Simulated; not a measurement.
Computed results, one entry a study.

## Structural relaxation of random alloy of the wurtzite AlN-BN line, x = 0.1389 (72 atoms)

The cell holds 72 atoms: 31 Al, 36 N and 5 B. Cell: a = 9.170 Å, b = 9.170 Å, c = 9.814 Å, α = 89.8°, β = 90.0°, γ = 120.0°. It derives from AlN (wurtzite AlN-BN) and BN, repeated 3×3×2. wurtzite AlN-BN: 72 atoms, 5 of 36 Al sites given to B at random, cell and internal coordinates interpolated linearly between the end members (Vegard's rule), displaced by a Gaussian of 0.02 Å. Lattice constants are starting values near those of PBE; then relaxed.

| Item | Value |
| --- | --- |
| method | Kohn-Sham DFT, PBE, PAW (set soft_2), plane waves (and 3 further levels or steps) |
| program | unnamed code |
| settings of one run | cutoff 420 eV, 2×2×2 k-mesh, Fermi-Dirac occupations, smearing width 0.025 eV, threads 4, repeats 1×1×1, PAW set soft 2 |
| cost | 8 runs, 12 min in all on 4 threads of Arm Neoverse V1, shared host (the runs of this entry) |
| notes | Between filled and empty levels lie 4.01 eV (on the run’s k-points); a semilocal functional tends to put such gaps too low. The host structure and its lattice constant were typed by rule, without a check against the phase diagram. |
| energy change in the relaxation | -119.7 meV/atom |
| r.m.s. displacement | 0.129 Å |
| largest displacement | 0.267 Å |
| free energy per atom | -435.4859 eV/atom |
| density | 3.239 g/cm³ |
| pressure | 0.005776 GPa |
| r.m.s. force component | 0.00137 eV/Å |
| spacing of highest filled and lowest empty level | 4.013 eV |
| wall time of the 8 DFT runs | 12 min |

Relaxation lowers the energy by 120 meV/atom and moves atoms by 0.13 Å r.m.s.; the r.m.s. force component goes from 1.1 to 0.0014 eV/Å. Displacements are taken in the final cell, so they leave out its strain. By the final cutoffs 0 of 139 bonded pairs parted and 5 joined. The cell grew by 0.4 % in volume.

[Hosts, paths, dates, database ids (printed as entryN), source tags and the programs' standing remarks are cut or masked in the printed files.]
